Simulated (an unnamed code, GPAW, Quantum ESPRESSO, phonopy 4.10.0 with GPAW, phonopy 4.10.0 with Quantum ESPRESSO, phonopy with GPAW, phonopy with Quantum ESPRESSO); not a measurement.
# SrTa (Pm-3m): frozen phonons in the unit cell

Aim: the zone-centre modes of SrTa (Pm-3m) from the forces on displaced atoms, in more than one program.

Method: DFT PBE, scalar-relativistic, plane waves, JTH PAW pseudopotentials (first level), in Quantum ESPRESSO 7.5.

This is a report of a sequence of runs, with most program output left out.

The structure was built from a prototype and need not be the compound's stable phase.

**1. Set-up**

It takes space group Pm-3m (No. 221, cubic). The conventional cell has a = 4.108 Å, b = 4.108 Å, c = 4.108 Å, α = 90.00°, β = 90.00°, γ = 90.00°. Nearest to Sr lie 8 Ta at 3.56 Å. Nearest to Ta lie 8 Sr at 3.56 Å. Farther neighbours are not listed.

**2. A probe with smearing**

A cheap run with smearing and empty bands tells whether the crystal has a gap, which sets the smearing width and the k meshes later on.

This step: DFT PBE, scalar-relativistic, plane waves, PAW; PAW set soft_1 (unnamed code).

Contents of input.yaml:

```yaml
crystal:
  lattice:
    - [4.10848925, 0.0, 0.0]
    - [0.0, 4.10848925, 0.0]
    - [0.0, 0.0, 4.10848925]
  atoms:
    - { symbol: Sr, position: [0.0, 0.0, 0.0] }
    - { symbol: Ta, position: [0.5, 0.5, 0.5] }
kpoints:
  mp_grid: { grid: [4, 4, 4] }
hamiltonian:
  xc: pbe
  pseudopotentials: { kind: paw, paw: { folder: soft_1 } }
scf:
  occupations: { method: gaussian, width: 0.1 }
output:
  forces: true
  stress: true
  eigenvalues: true
```

Started as:

```
> dft run input.yaml --threads 4 --pin off --max-ram 9216MiB --backend cpu --events-out ev --progress --plain --runs-dir out
```

The job ended after 0.46 s (4 threads of Intel Xeon at 2.70GHz, shared host; peak memory 0.33 GiB; 1.1 s of CPU time).

Numbers from this step:

* pressure: -6.878 GPa
* volume per atom: 34.67 Å³
* gap on the k-mesh: 0 eV

No gap opens on this mesh, so smearing is kept; the start stands at -6.9 GPa.

**3. Relaxing the cell, Quantum ESPRESSO PBE**

A level has its own equilibrium cell, which is sought here; levels that aren't relaxed below take the first one's cell. Plane waves with JTH PAW potentials: the basis doesn't move with the atoms and converges with the cutoff.

This step: DFT PBE, scalar-relativistic, plane waves, JTH PAW pseudopotentials (Quantum ESPRESSO 7.5).

Contents of relax.py:

```python
import os
import numpy as np
from ase.io import read, write
from ase.calculators.espresso import Espresso, EspressoProfile
from ase.constraints import FixSymmetry
from ase.optimize import BFGS
from ase.filters import FrechetCellFilter

def calculator(label):
    return Espresso(profile=EspressoProfile(command='mpirun -n 4 pw.x -nk 4', pseudo_dir=os.path.abspath('pseudo')), directory=label,
                    pseudopotentials={'Sr': 'Sr.upf', 'Ta': 'Ta.upf'}, kpts=(10, 10, 10),
                    input_data=dict(ecutwfc=54.0, ecutrho=270.0, occupations='smearing', smearing='fd', degauss=0.00735, conv_thr=1e-10,
                                    mixing_beta=0.7, electron_maxstep=200, tprnfor=True, tstress=True, disk_io='none'))

atoms = read('POSCAR')
atoms.set_constraint(FixSymmetry(atoms, symprec=1e-3))
atoms.calc = calculator('relax')
opt = BFGS(FrechetCellFilter(atoms), trajectory='relax.traj')
if not opt.run(fmax=0.002, steps=80):
    raise RuntimeError('relaxation not converged')
print('cell', atoms.cell.cellpar().round(4), 'volume per atom', round(atoms.get_volume() / len(atoms), 4))
```

Contents of POSCAR:

```
Sr Ta
 1.0000000000000000
     4.1084892499999999    0.0000000000000000    0.0000000000000000
     0.0000000000000000    4.1084892499999999    0.0000000000000000
     0.0000000000000000    0.0000000000000000    4.1084892499999999
 Sr  Ta 
   1   1
Direct
  0.0000000000000000  0.0000000000000000  0.0000000000000000
  0.5000000000000000  0.5000000000000000  0.5000000000000000
```

Started as:

```
> python relax.py
```

Relaxation path:

```tsv
step	energy less that of the first step (eV)	volume (Å³)
1	0.0000	69.35
2	-0.0767	67.33
3	-0.3051	53.38
4	-0.3186	55.96
5	-0.3187	55.64
```

```tsv
conventional cell, symmetrised	before	after	change
a (Å)	4.108	3.818	-7.1 %
b (Å)	4.108	3.818	-7.1 %
c (Å)	4.108	3.818	-7.1 %
volume (Å³/atom)	34.67	27.82	-19.8 %
```

Final coordinates:

```
CELL_PARAMETERS angstrom
3.81756 0.00000 0.00000
0.00000 3.81756 0.00000
0.00000 0.00000 3.81756
ATOMIC_POSITIONS crystal
Sr 0.00000 0.00000 0.00000
Ta 0.50000 0.50000 0.50000
```

Worked out from the results:

| Item | Value |
| --- | --- |
| volume per atom | 27.82 Å³ |

The cutoff is raised for this step, since the stress converges more slowly than the forces and a low one would shrink the cell.

**4. Displaced cells, Quantum ESPRESSO PBE (own cell)**

At the zone centre all cells move alike, so single atoms of the unit cell are moved, by 0.01 Å along the few directions that symmetry leaves unlike.

Contents of forces.py:

```python
import os
import numpy as np
from ase.io import read, write
from ase.calculators.espresso import Espresso, EspressoProfile
from glob import glob

def calculator(label):
    return Espresso(profile=EspressoProfile(command='mpirun -n 4 pw.x -nk 4', pseudo_dir=os.path.abspath('pseudo')), directory=label,
                    pseudopotentials={'Sr': 'Sr.upf', 'Ta': 'Ta.upf'}, kpts=(10, 10, 10),
                    input_data=dict(ecutwfc=40.0, ecutrho=200.0, occupations='smearing', smearing='fd', degauss=0.00735, conv_thr=1e-10,
                                    mixing_beta=0.7, electron_maxstep=200, tprnfor=True, tstress=False, disk_io='none'))

forces = []
for name in sorted(glob('POSCAR-*')):
    atoms = read(name, format='vasp')
    atoms.calc = calculator(name.replace('POSCAR', 'disp'))
    forces.append(atoms.get_forces())
    print(name, 'energy', round(atoms.get_potential_energy(), 6), 'eV  largest force', round(float(abs(forces[-1]).max()), 5), 'eV/A', flush=True)
np.save('forces.npy', np.array(forces))
```

Contents of POSCAR:

```
Sr Ta
 1.0000000000000000
     3.8175564000000008    0.0000000000000000    0.0000000000000000
     0.0000000000000000    3.8175564000000008    0.0000000000000000
     0.0000000000000000    0.0000000000000000    3.8175564000000008
 Sr  Ta 
   1   1
Direct
  0.0000000000000000  0.0000000000000000  0.0000000000000000
  0.5000000000000000  0.5000000000000000  0.5000000000000000
```

Contents of displace.py:

```python
import phonopy
from phonopy.interface.calculator import read_crystal_structure, write_supercells_with_displacements

cell, info = read_crystal_structure('POSCAR', interface_mode='vasp')
ph = phonopy.Phonopy(cell, supercell_matrix=[1, 1, 1], primitive_matrix='P')
ph.generate_displacements(distance=0.01)
write_supercells_with_displacements('vasp', ph.supercell, ph.supercells_with_displacements)
ph.save('phonopy_disp.yaml')
print(len(ph.supercells_with_displacements), 'displaced supercells of', len(ph.supercell), 'atoms')
```

Started as:

```
> python displace.py
> python forces.py
```

The largest force component is 0.045 eV/Å. The forces are taken at 40 Ry, well under the cutoff of the relaxation, so they carry a larger basis error.

**5. From forces to phonons, Quantum ESPRESSO PBE (own cell)**

Forces over shifts give the constants, symmetry fills in the rest, and the drift of the forces is removed so that the acoustic modes vanish at Γ.

Contents of phonons.py:

```python
import numpy as np
import phonopy

ph = phonopy.load('phonopy_disp.yaml', produce_fc=False, is_nac=False)
f = np.load('forces.npy')
ph.forces = f - f.mean(axis=1, keepdims=True)
ph.produce_force_constants()
ph.symmetrize_force_constants()
ph.run_qpoints([[0, 0, 0]])
print('THz', np.round(ph.qpoints.frequencies[0], 3))
ph.set_irreps([0, 0, 0], degeneracy_tolerance=0.05)
ph.show_irreps()
```

Started as:

```
> python phonons.py
```

Numbers from this step:

| Item | Value |
| --- | --- |
| highest optical zone-centre mode (no LO-TO term) | 143.8 cm⁻¹ |
| lowest optical zone-centre mode | 143.8 cm⁻¹ |

No LO-TO term; unit eigenvectors of the mass-weighted matrix. Modes at Γ, with each element's share of the kinetic energy:

```tsv
mode	frequency (cm⁻¹)	symmetry	Sr %	Ta %
1	0.0	T1u	33	67
2	0.0	T1u	33	67
3	0.0	T1u	33	67
4	143.8	T1u	67	33
5	143.8	T1u	67	33
6	143.8	T1u	67	33
```

Displacements in mode 5 (143.8 cm⁻¹), the largest set to 1:
```
Sr1  0.00  0.00  1.00
Ta2  0.00  0.00 -0.48
```

The lowest optical mode at Γ lies at 144 cm⁻¹.

**6. Forces on displaced atoms, GPAW PBE**

Plane waves don't move with the atoms and converge with the cutoff; the PAW setups add fixed atomic parts.

This step: DFT PBE, scalar-relativistic, plane waves, GPAW PAW setups (GPAW 26.7.0).

Contents of forces.py:

```python
import os
import numpy as np
from ase.io import read, write
from gpaw import GPAW, PW, FermiDirac
from glob import glob
from ase.parallel import parprint, world

def calculator(label):
    return GPAW(mode=PW(500), xc='PBE', kpts={'size': (12, 12, 12), 'gamma': True}, occupations=FermiDirac(0.1),
                convergence={'forces': 1e-4, 'density': 1e-7}, maxiter=200, txt=label + '.txt')

forces = []
for name in sorted(glob('POSCAR-*')):
    atoms = read(name, format='vasp')
    atoms.calc = calculator(name.replace('POSCAR', 'disp'))
    forces.append(atoms.get_forces())
    parprint(name, 'energy', round(atoms.get_potential_energy(), 6), 'eV  largest force', round(float(abs(forces[-1]).max()), 5), 'eV/A', flush=True)
if world.rank == 0:
    np.save('forces.npy', np.array(forces))
```

POSCAR is that of step 4.

displace.py is that of step 4.

Started as:

```
> python displace.py
> mpirun -n 4 gpaw python forces.py
```

Numbers from this step:

- net force left over, by displaced cell: 0, 0 eV/Å

The largest force component is 0.046 eV/Å.

**7. From forces to phonons, GPAW PBE**

phonons.py is that of step 5.

Started as:

```
> python phonons.py
```

Worked out from the results:

| Quantity | Value |
| --- | --- |
| highest optical zone-centre mode (no LO-TO term) | 145.7 cm⁻¹ |
| lowest optical zone-centre mode | 145.7 cm⁻¹ |

No LO-TO term; unit eigenvectors of the mass-weighted matrix. Modes at Γ, with each element's share of the kinetic energy:

```tsv
mode	frequency (cm⁻¹)	symmetry	Sr %	Ta %
1	0.0	T1u	33	67
2	0.0	T1u	33	67
3	0.0	T1u	33	67
4	145.7	T1u	67	33
5	145.7	T1u	67	33
6	145.7	T1u	67	33
```

The highest optical mode goes from 143.8 cm⁻¹ in the first level to 145.7 cm⁻¹ in the same cell.

**8. Side by side: Quantum ESPRESSO PBE JTH PAW 40 (own cell) and GPAW PBE 500**

Modes are matched by rank at each shared wavevector, so modes of unlike symmetry can be paired where their order differs.

Numbers from this step:

| Item | Value |
| --- | --- |
| root-mean-square difference | 1.94 cm⁻¹ |
| largest difference | 1.94 cm⁻¹ |

Mode numbers are those of the first run; the acoustic modes at Γ are left out. Frequencies side by side, by row:

```tsv
q (reciprocal lattice)	mode	Quantum ESPRESSO PBE JTH PAW 40 (own cell) (cm⁻¹)	GPAW PBE 500 (cm⁻¹)
0 0 0	4	143.8	145.7
0 0 0	5	143.8	145.7
0 0 0	6	143.8	145.7
```

The largest difference on the solved modes is 1.94 cm⁻¹, 1.3 % of the first level's highest frequency.

**9. Displaced cells, GPAW PBE szp(dzp)**

Atomic orbitals (szp(dzp)) on a grid make a smaller and less complete basis than plane waves.

This step: DFT PBE, scalar-relativistic, numerical atomic orbitals (szp(dzp)), GPAW PAW setups (GPAW 26.7.0).

Changes to forces.py since step 6:

```diff
@@ -3,3 +3,3 @@
 from ase.io import read, write
-from gpaw import GPAW, PW, FermiDirac
+from gpaw import GPAW, FermiDirac
 from glob import glob
@@ -8,4 +8,4 @@
 def calculator(label):
-    return GPAW(mode=PW(500), xc='PBE', kpts={'size': (12, 12, 12), 'gamma': True}, occupations=FermiDirac(0.1),
-                convergence={'forces': 1e-4, 'density': 1e-7}, maxiter=200, txt=label + '.txt')
+    return GPAW(mode='lcao', basis='szp(dzp)', h=0.14, xc='PBE', kpts={'size': (12, 12, 12), 'gamma': True},
+                occupations=FermiDirac(0.1), convergence={'density': 1e-7}, maxiter=200, txt=label + '.txt')
```

POSCAR is that of step 6.

displace.py is that of step 6.

Started as:

```
> python displace.py
> mpirun -n 4 gpaw python forces.py
```

Hardware: 4 MPI ranks.

The run was cut off at its time limit.

The time allotted to this level ran out, so this level gives no phonons.

**10. All levels side by side**

Results are set side by side.

Optical modes at the zone centre, no LO-TO term. Levels:

```tsv
level	volume (Å³/atom)	highest (cm⁻¹)	median (cm⁻¹)	lowest optical (cm⁻¹)	imaginary modes
Quantum ESPRESSO PBE JTH PAW 40 (own cell)	27.82	143.8	143.8	143.8	0
GPAW PBE 500	27.82	145.7	145.7	145.7	0
```

The highest mode spans 143.8 to 145.7 cm⁻¹ over the rows.

**11. What came out**

```
space group after relaxation                                                : Pm-3m
highest and lowest optical mode, Quantum ESPRESSO PBE JTH PAW 40 (own cell) : 144 and 144 cm⁻¹
highest and lowest optical mode, GPAW PBE 500                               : 146 and 146 cm⁻¹
highest optical zone-centre mode (no LO-TO term) (first level)              : 143.8 cm⁻¹
```

**Reading.** With Quantum ESPRESSO PBE the optical modes of SrTa at the zone centre lie at 144 cm⁻¹, so it is stable at Γ. In the first level's cell, GPAW PBE 500 misses Quantum ESPRESSO PBE JTH PAW 40 by 1.3 % of its highest frequency (root mean square). The levels ran on unlike k meshes (10×10×10 and 12×12×12), which enters the differences in a metal. Where modes are paired by rank, a crossing of modes can hide larger changes than these shares show. No phonons were obtained from GPAW PBE szp(dzp). No row of the table has an imaginary mode at the zone centre; other wavevectors were not solved. These are harmonic frequencies at zero temperature: anharmonic shifts and linewidths and thermal expansion are left out. Spin-orbit coupling is left out, which can matter for the heavy elements here. In a metal the frequencies hang on the k mesh and the smearing, most of all near Kohn anomalies. The runs are without spin polarisation, although the cell has an odd electron count or an open d or f shell, so a magnetic state was not tested. The structure is a hypothetical one, built on a prototype. The electrons are smeared by 0.1 eV in the forces, which acts like an electron temperature; in a metal or semimetal, modes can move by several per cent with it and with the k mesh.

[Host names and launcher messages were left out of these logs when they were recorded.]

[Logs are printed without paths, hosts, clocks, repeated set-up lines and the standing remarks that a program may print on its own settings, such as how far it seeks lower states.]

[Hosts, paths, dates, database ids (printed as entryN), source tags and the programs' standing remarks are cut or masked in the printed files.]
